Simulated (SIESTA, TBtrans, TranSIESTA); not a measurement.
# Green-function transport: 7 atomic layers of GaP(001), P-terminated, between Al(100) leads (partly relaxed at zero bias, lead layers held), part 4 of 4

Aim: how much does the transmission of 7 atomic layers of GaP(001), P-terminated, between Al(100) leads (partly relaxed at zero bias, lead layers held) hang on the level of theory, and what does each level cost? The current runs along the third cell vector; the first and last atoms are layers of the leads.

SIESTA 5.4.2, TranSIESTA 5.4.2 and TBtrans 5.4.2; PBE, numerical atomic orbitals (DZP), PseudoDojo norm-conserving files converted to PSML; periodic bulk run (the session's first sound run).

So far, conductance (G₀): step 5 (transmission at zero bias) 0.123; step 7 (case periodic cell) 0.126; step 9 (case basis SZP, periodic cell) 0.115.

**10. The junction at zero bias, case functional LDA, periodic cell**

This step: LDA, numerical atomic orbitals (DZP), PseudoDojo norm-conserving files converted to PSML; periodic run of the junction (SIESTA 5.4.2).

Changed here: functional LDA, periodic cell. The functional moves the levels of the channel against the Fermi level. The electrode was run again at this level first.

Input file DEV.fdf:

```
SystemLabel DEV
NumberOfAtoms 33
NumberOfSpecies 3
%block ChemicalSpeciesLabel
  1 13 Al
  2 15 P
  3 31 Ga
%endblock ChemicalSpeciesLabel
LatticeConstant 1.0 Ang
%block LatticeVectors
  4.040000 0.000000 0.000000
  0.000000 4.040000 0.000000
  0.000000 0.000000 34.671035
%endblock LatticeVectors
AtomicCoordinatesFormat Ang
%block AtomicCoordinatesAndAtomicSpecies
  0.000000 0.000000 1.010000 1
  2.020000 2.020000 1.010000 1
  2.020000 0.000000 3.030000 1
  0.000000 2.020000 3.030000 1
  0.000000 0.000000 5.050000 1
  2.020000 2.020000 5.050000 1
  2.020000 0.000000 7.070000 1
  0.000000 2.020000 7.070000 1
  0.000000 0.000000 9.012245 1
  2.020000 2.020000 9.095866 1
  2.020000 0.000000 10.875851 1
  0.000000 2.020000 10.993260 1
  0.000000 0.000000 12.486989 2
  2.020000 0.000000 13.790902 3
  2.020000 2.020000 15.028380 2
  0.000000 2.020000 16.325467 3
  0.000000 0.000000 17.622897 2
  2.020000 0.000000 18.860753 3
  2.020000 2.020000 20.166495 2
  2.020000 0.000000 21.778169 1
  0.000000 2.020000 21.659915 1
  0.000000 0.000000 23.561752 1
  2.020000 2.020000 23.649184 1
  2.020000 0.000000 25.597003 1
  0.000000 2.020000 25.605271 1
  0.000000 0.000000 27.601035 1
  2.020000 2.020000 27.601035 1
  2.020000 0.000000 29.621035 1
  0.000000 2.020000 29.621035 1
  0.000000 0.000000 31.641035 1
  2.020000 2.020000 31.641035 1
  2.020000 0.000000 33.661035 1
  0.000000 2.020000 33.661035 1
%endblock AtomicCoordinatesAndAtomicSpecies
XC.Functional LDA
XC.Authors PW92
PAO.BasisSize DZP
PAO.EnergyShift 0.01 Ry
PAO.SplitNorm 0.15
Mesh.Cutoff 250 Ry
ElectronicTemperature 300 K
Spin non-polarized
MaxSCFIterations 200
SCF.MustConverge true
SCF.DM.Tolerance 0.0001
SCF.H.Tolerance 0.001 eV
SCF.Mixer.Method Pulay
SCF.Mixer.Weight 0.05
SCF.Mixer.History 10
WriteMullikenPop 1
%block kgrid.MonkhorstPack
  6 0 0 0.0
  0 6 0 0.0
  0 0 2 0.0
%endblock kgrid.MonkhorstPack
%block TS.Elecs
  Left
  Right
%endblock TS.Elecs
%block TS.Elec.Left
  HS ELEC.TSHS
  DM-init bulk
  chemical-potential Left
  semi-inf-direction -A3
  electrode-position 1
  bulk true
  Eta 0.0001 eV
  Out-of-core true
  tbt.Out-of-core false
%endblock TS.Elec.Left
%block TS.Elec.Right
  HS ELEC.TSHS
  DM-init bulk
  chemical-potential Right
  semi-inf-direction +A3
  electrode-position end -1
  bulk true
  Eta 0.0001 eV
  Out-of-core true
  tbt.Out-of-core false
%endblock TS.Elec.Right
%block TS.ChemPots
  Left
  Right
%endblock TS.ChemPots
%block TS.ChemPot.Left
  mu V/2
  contour.eq
    begin
      C-Left
      T-Left
    end
%endblock TS.ChemPot.Left
%block TS.Contour.C-Left
  part circle
  from -40.0 eV + V/2 to -10 kT + V/2
  points 25
  method g-legendre
%endblock TS.Contour.C-Left
%block TS.Contour.T-Left
  part tail
  from prev to inf
  points 10
  method g-fermi
%endblock TS.Contour.T-Left
%block TS.ChemPot.Right
  mu -V/2
  contour.eq
    begin
      C-Right
      T-Right
    end
%endblock TS.ChemPot.Right
%block TS.Contour.C-Right
  part circle
  from -40.0 eV - V/2 to -10 kT - V/2
  points 25
  method g-legendre
%endblock TS.Contour.C-Right
%block TS.Contour.T-Right
  part tail
  from prev to inf
  points 10
  method g-fermi
%endblock TS.Contour.T-Right
TS.Elecs.Neglect.Principal true
TS.Contours.Eq.Pole 2.5 eV
%block TS.Contours.nEq
  neq
%endblock TS.Contours.nEq
%block TS.Contour.nEq.neq
  part line
  from -|V|/2 - 5 kT to |V|/2 + 5 kT
  delta 0.02 eV
  method mid-rule
%endblock TS.Contour.nEq.neq
Diag.ParallelOverK true
SaveElectrostaticPotential true
DM.UseSaveDM true
SolutionMethod diagon
TS.HS.Save true
```

Run with:

```
> OMP_NUM_THREADS=1 mpirun -n 4 siesta DEV.fdf > lda.scf0.out
```

Output:

```text
[...]
initatomlists: Number of atoms, orbitals, and projectors:     33   444   594
siesta: k-grid: Number of k-points = 46
Attempting to read DM from file... Failed...
InitMesh: MESH = 40 x 40 x 360 = 576000
[...]
iscf     Eharris(eV)        E_KS(eV)     FreeEng(eV)     dDmax    Ef(eV) dHmax(eV)
[...]
scf:   21    -8658.156267    -8658.156265    -8658.183389  0.000106 -4.561219  0.004826
   scf:   22    -8658.156269    -8658.156267    -8658.183392  0.000137 -4.561286  0.003692
   scf:   23    -8658.156269    -8658.156268    -8658.183393  0.000141 -4.561221  0.000337
   scf:   24    -8658.156268    -8658.156268    -8658.183393  0.000007 -4.561218  0.000293
[...]
SCF Convergence by DM+H criterion
max |DM_out - DM_in|         :     0.0000072989
max |H_out - H_in|      (eV) :     0.0002925914
SCF cycle converged after 24 iterations
siesta:         Total =   -8658.156268
siesta:         Fermi =      -4.561218
Job completed
```

The job ended after 3.3 min (4 MPI ranks of Arm Neoverse V1, shared host; peak memory 1.7 GiB).

Counted from each run's Fermi level, the end layer's on-site energies lie 0.022 eV from those of the bulk electrode, a small step on average. The largest force on an atom between the electrode layers is 0.49 eV/Å.

**11. T(E) at 0 V, case functional LDA, periodic cell**

This step: LDA, numerical atomic orbitals (DZP), PseudoDojo norm-conserving files converted to PSML; Hamiltonian of the periodic cell between leads' self-energies (TBtrans 5.4.2).

Input file TBT.fdf:

```
TS.Voltage 0 eV
TBT.HS DEV.TSHS
%block TBT.k
  12 0 0 0.0
  0 12 0 0.0
  0 0 1 0.0
%endblock TBT.k
%block TBT.Contour.line
  from -0.62 eV to 0.62 eV
  delta 0.04 eV
  method mid-rule
%endblock TBT.Contour.line
TBT.T.Bulk true
TBT.DOS.Gf true
TBT.T.Eig 0
TBT.Elecs.Eta 0.0001 eV
%include DEV.fdf
```

Run with:

```
> OMP_NUM_THREADS=1 mpirun -n 4 tbtrans TBT.fdf > lda.tbt0.out
```

Output:

```text
[set-up: chosen lines alone; mixer, timer, moment and ruler lines and repeats of a warning are left out throughout]
                           *  WELCOME TO TBtrans  *
reinit: Reading from file TBT.fdf
reinit: System Label: DEV
tbt: Number of transport k-points = 74
tbt: Electronic temperature (reference)             =  300.0000 K
tbt: No applied bias
tbt:           >> Electrodes <<
tbt: >> Left
tbt:   Chemical shift                               =    0.000000 eV
tbt:   Electronic temperature                       =  300.000000 K
[...]
tbt:   Electronic temperature                       =  300.000000 K
tbt:   Electrode self-energy imaginary Eta          =  0.1000E-03 eV
ts:              >> TBtrans contour <<
 Left principal cell is perfect!
 Right principal cell is perfect!
Region (17): [A]-device
  [ 9 -- 25 ]
  [ 1 -- 8 ]
  [ 9 -- 14 ]
  [ 26 -- 33 ]
  [ 19 -- 25 ]
Region (3): [TRI] device region
tbt: [memory] sum of electrode and sparse: 23.956 MB
tbt: Estimated file size of DEV.TBT.nc: 3.920 MB
[...]
Currents (ensure entire Fermi function window):
Left -> Right, V [V] / I [A]:  0.00000     V /  0.00000     A
Left -> Right, V [V] / P [W]:  0.00000     V /  0.00000     W
```

Run time: 86 s. Hardware: 4 MPI ranks; peak memory 0.28 GiB.

One spin. The transmission by energy, zero at the Fermi level:

energy (eV), transmission and a bar from the least value:
```
   -0.600      0.092 
   -0.560      0.090 
   -0.480      0.093 
   -0.440      0.117 ###
   -0.400      0.137 #####
   -0.360      0.122 ####
   -0.320      0.119 ###
   -0.240      0.132 #####
   -0.200      0.117 ###
   -0.160      0.116 ###
   -0.080      0.139 ######
   -0.040      0.136 #####
    0.000      0.139 ######
    0.040      0.150 #######
    0.080      0.166 #########
    0.160      0.181 ##########
    0.200      0.175 ##########
    0.240      0.206 #############
    0.320      0.218 ###############
    0.360      0.242 ##################
    0.440      0.272 #####################
    0.480      0.321 ###########################
    0.560      0.343 #############################
    0.600      0.351 ##############################
```

The conductance is 0.143 G0, 16 % over that of the case PBE, DZP. Per area that is a resistance of 0.0147 Ω µm².

**12. Self-consistent junction, 0 V (run 2)**

This step: PBE, numerical atomic orbitals (DZP), PseudoDojo norm-conserving files converted to PSML; periodic run of the junction (SIESTA 5.4.2).

 The transverse mesh named in this case acts in the transmission step alone.

Edit DEV.fdf of step 10 so:

```diff
@@ -50,4 +50,4 @@
 %endblock AtomicCoordinatesAndAtomicSpecies
-XC.Functional LDA
-XC.Authors PW92
+XC.Functional GGA
+XC.Authors PBE
 PAO.BasisSize DZP
```

Run with:

```
> OMP_NUM_THREADS=1 mpirun -n 4 siesta DEV.fdf > dense.scf0.out
```

Output:

```text
[...]
initatomlists: Number of atoms, orbitals, and projectors:     33   444   594
siesta: k-grid: Number of k-points = 46
Attempting to read DM from file... Failed...
InitMesh: MESH = 40 x 40 x 360 = 576000
[...]
iscf     Eharris(eV)        E_KS(eV)     FreeEng(eV)     dDmax    Ef(eV) dHmax(eV)
[...]
scf:   21    -8631.693554    -8631.693551    -8631.719372  0.000097 -4.348949  0.004184
   scf:   22    -8631.693557    -8631.693554    -8631.719374  0.000116 -4.348977  0.003273
   scf:   23    -8631.693559    -8631.693557    -8631.719376  0.000145 -4.348880  0.000983
   scf:   24    -8631.693557    -8631.693557    -8631.719376  0.000028 -4.348859  0.000499
[...]
SCF Convergence by DM+H criterion
max |DM_out - DM_in|         :     0.0000277488
max |H_out - H_in|      (eV) :     0.0004993646
SCF cycle converged after 24 iterations
siesta:         Total =   -8631.693557
siesta:         Fermi =      -4.348859
Job completed
```

It took 3.4 min on 4 MPI ranks; peak memory 1.7 GiB.

Counted from each run's Fermi level, the end layer's on-site energies lie 0.016 eV from those of the bulk electrode, a small step on average. The largest force on an atom between the electrode layers is 0.50 eV/Å.

**13. T(E) at 0 V**

This step: PBE, numerical atomic orbitals (DZP), PseudoDojo norm-conserving files converted to PSML; Hamiltonian of the periodic cell between leads' self-energies (TBtrans 5.4.2).

Edit TBT.fdf of step 11 so:

```diff
@@ -3,4 +3,4 @@
 %block TBT.k
-  12 0 0 0.0
-  0 12 0 0.0
+  24 0 0 0.0
+  0 24 0 0.0
   0 0 1 0.0
```

Run with:

```
> OMP_NUM_THREADS=1 mpirun -n 4 tbtrans TBT.fdf > dense.tbt0.out
```

Output:

```text
[set-up: chosen lines alone; mixer, timer, moment and ruler lines and repeats of a warning are left out throughout]
                           *  WELCOME TO TBtrans  *
reinit: Reading from file TBT.fdf
reinit: System Label: DEV
tbt: Number of transport k-points = 290
tbt: Electronic temperature (reference)             =  300.0000 K
tbt: No applied bias
tbt:           >> Electrodes <<
tbt: >> Left
tbt:   Chemical shift                               =    0.000000 eV
tbt:   Electronic temperature                       =  300.000000 K
[...]
tbt:   Electronic temperature                       =  300.000000 K
tbt:   Electrode self-energy imaginary Eta          =  0.1000E-03 eV
ts:              >> TBtrans contour <<
 Left principal cell is perfect!
 Right principal cell is perfect!
Region (17): [A]-device
  [ 9 -- 25 ]
  [ 1 -- 8 ]
  [ 9 -- 14 ]
  [ 26 -- 33 ]
  [ 18 -- 25 ]
Region (3): [TRI] device region
tbt: [memory] sum of electrode and sparse: 24.003 MB
tbt: Estimated file size of DEV.TBT.nc: 15.344 MB
[...]
Currents (ensure entire Fermi function window):
Left -> Right, V [V] / I [A]:  0.00000     V /  0.00000     A
Left -> Right, V [V] / P [W]:  0.00000     V /  0.00000     W
```

Wall time 5.5 min (4 MPI ranks); peak memory 0.32 GiB.

One spin. Transmission against energy, zero at the Fermi level:

| energy (eV) | transmission |
| --- | --- |
| -0.600 | 0.0877 |
| -0.560 | 0.0834 |
| -0.520 | 0.0859 |
| -0.480 | 0.0885 |
| -0.440 | 0.0951 |
| -0.400 | 0.0961 |
| -0.360 | 0.0876 |
| -0.320 | 0.0957 |
| -0.280 | 0.0995 |
| -0.240 | 0.0990 |
| -0.200 | 0.110 |
| -0.160 | 0.110 |
| -0.120 | 0.114 |
| -0.080 | 0.131 |
| -0.040 | 0.142 |
| 0.000 | 0.128 |
| 0.040 | 0.132 |
| 0.080 | 0.144 |
| 0.120 | 0.136 |
| 0.160 | 0.159 |
| 0.200 | 0.165 |
| 0.240 | 0.194 |
| 0.280 | 0.193 |
| 0.320 | 0.208 |
| 0.360 | 0.226 |
| 0.400 | 0.236 |
| 0.440 | 0.254 |
| 0.480 | 0.282 |
| 0.520 | 0.295 |
| 0.560 | 0.298 |
| 0.600 | 0.314 |

The conductance is 0.133 G0, 8.2 % over that of the case PBE, DZP. Per area that is a resistance of 0.0158 Ω µm².

**14. The ladder of levels**

This step: transmission of one junction over levels of basis, functional and code, with cost (SIESTA post-processed).

The levels are set side by side. They share one geometry, unless a row names other leads, so they differ by the settings that each row names.

Times from shared hosts. Ladder, by row:

| level | program | T at E_F, sum over listed spins | conductance (G0) | r.m.s. of T(E) from the first row | core-minutes, all zero-bias steps |
| --- | --- | --- | --- | --- | --- |
| PBE, DZP | TBtrans | 0.121 | 0.1234 | 0 | 45.4 |
| periodic cell | TBtrans | 0.124 | 0.1255 | 0.00916 | 21.66 |
| basis SZP, periodic cell | TBtrans | 0.1145 | 0.1147 | 0.01568 | 10.86 |
| functional LDA, periodic cell | TBtrans | 0.1393 | 0.1434 | 0.02562 | 20.34 |
| periodic cell, transverse k mesh 24×24 | TBtrans | 0.1282 | 0.1335 | 0.01331 | 36.65 |

1e-10 stands for smaller values and for energies where a level's lead has no channel. Transmission against energy, zero at the Fermi level:

| energy (eV) | PBE, DZP | periodic cell | basis SZP, periodic cell | functional LDA, periodic cell | periodic cell, transverse k mesh … |
| --- | --- | --- | --- | --- | --- |
| -0.600 | 0.0862 | 0.0818 | 0.0777 | 0.0915 | 0.0877 |
| -0.520 | 0.0781 | 0.0810 | 0.0683 | 0.0874 | 0.0859 |
| -0.480 | 0.0790 | 0.0788 | 0.0707 | 0.0927 | 0.0885 |
| -0.440 | 0.100 | 0.0999 | 0.0881 | 0.117 | 0.0951 |
| -0.360 | 0.106 | 0.0966 | 0.0907 | 0.122 | 0.0876 |
| -0.280 | 0.107 | 0.111 | 0.0954 | 0.130 | 0.0995 |
| -0.240 | 0.123 | 0.120 | 0.112 | 0.132 | 0.0990 |
| -0.200 | 0.109 | 0.105 | 0.0975 | 0.117 | 0.110 |
| -0.120 | 0.103 | 0.111 | 0.0910 | 0.129 | 0.114 |
| -0.040 | 0.117 | 0.119 | 0.109 | 0.136 | 0.142 |
| 0.000 | 0.121 | 0.124 | 0.114 | 0.139 | 0.128 |
| 0.040 | 0.129 | 0.132 | 0.120 | 0.150 | 0.132 |
| 0.120 | 0.135 | 0.135 | 0.120 | 0.168 | 0.136 |
| 0.200 | 0.150 | 0.153 | 0.137 | 0.175 | 0.165 |
| 0.240 | 0.171 | 0.196 | 0.166 | 0.206 | 0.194 |
| 0.280 | 0.188 | 0.194 | 0.168 | 0.204 | 0.193 |
| 0.360 | 0.211 | 0.211 | 0.185 | 0.242 | 0.226 |
| 0.440 | 0.243 | 0.270 | 0.221 | 0.272 | 0.254 |
| 0.480 | 0.259 | 0.282 | 0.250 | 0.321 | 0.282 |
| 0.520 | 0.297 | 0.302 | 0.273 | 0.329 | 0.295 |
| 0.600 | 0.314 | 0.315 | 0.280 | 0.351 | 0.314 |

**15. Outcome**

```yaml
conductance_pbe_dzp: 0.123 G₀
conductance_periodic_cell: 0.126 G₀
conductance_basis_szp_periodic_cell: 0.115 G₀
conductance_functional_lda_periodic_cell: 0.143 G₀
conductance_periodic_cell_transverse_k_mesh_24x24: 0.133 G₀
```

What this shows: The conductance is 0.123 G0 by PBE, DZP and spans 0.115 (basis SZP, periodic cell) to 0.143 G0 (functional LDA, periodic cell) over the 5 levels of the ladder counted here; side tests aren't counted. So the choice matters moderately. In the case PBE, DZP the junction passes 3.8 % of what the lead's channels allow. Among rungs that give a conductance the cost spans 11 to 45 core-minutes on shared hosts, where costs within about 30 % count as alike and the number of cycles enters too; among the ladder's rungs the cheapest within 10 % of the conductance by PBE, DZP is basis SZP, periodic cell, a match at the Fermi level that need not hold over the whole curve. The relaxation did not reach its force limit, so the geometry of all these runs is only partly relaxed. In the case functional LDA, periodic cell T(E) doesn't run one way near the Fermi level; it lies from 0.14 to 0.17 within 0.08 eV. T(E) is not on one transverse mesh throughout (12×12 and 24×24), so differences between cases hold the meshes' errors too. TranSIESTA warns that the electrodes have fewer than the 20 k-points along the current that it recommends. The first level has open boundaries; rungs on a periodic cell are best compared with each other, since against an open run the change of boundary enters too. The barrier is strained to the lead's lattice, with one termination and registry; semilocal functionals give it too small a gap. Of the session's 17 records, 4 are not shown: repeated electrode runs and relaxations, cycles of the same form as earlier ones, some side tests of settings, or summaries that rest on unsound runs.

[Logs are printed without paths, hosts, clocks, repeated set-up lines and the standing remarks that a program may print on its own settings, such as how far it seeks lower states.]

[Hosts, paths, dates, database ids (printed as entryN), source tags and the programs' standing remarks are cut or masked in the printed files.]

[The hand estimate by Mott's formula is printed only where it lies within 25 % of the full integral.]
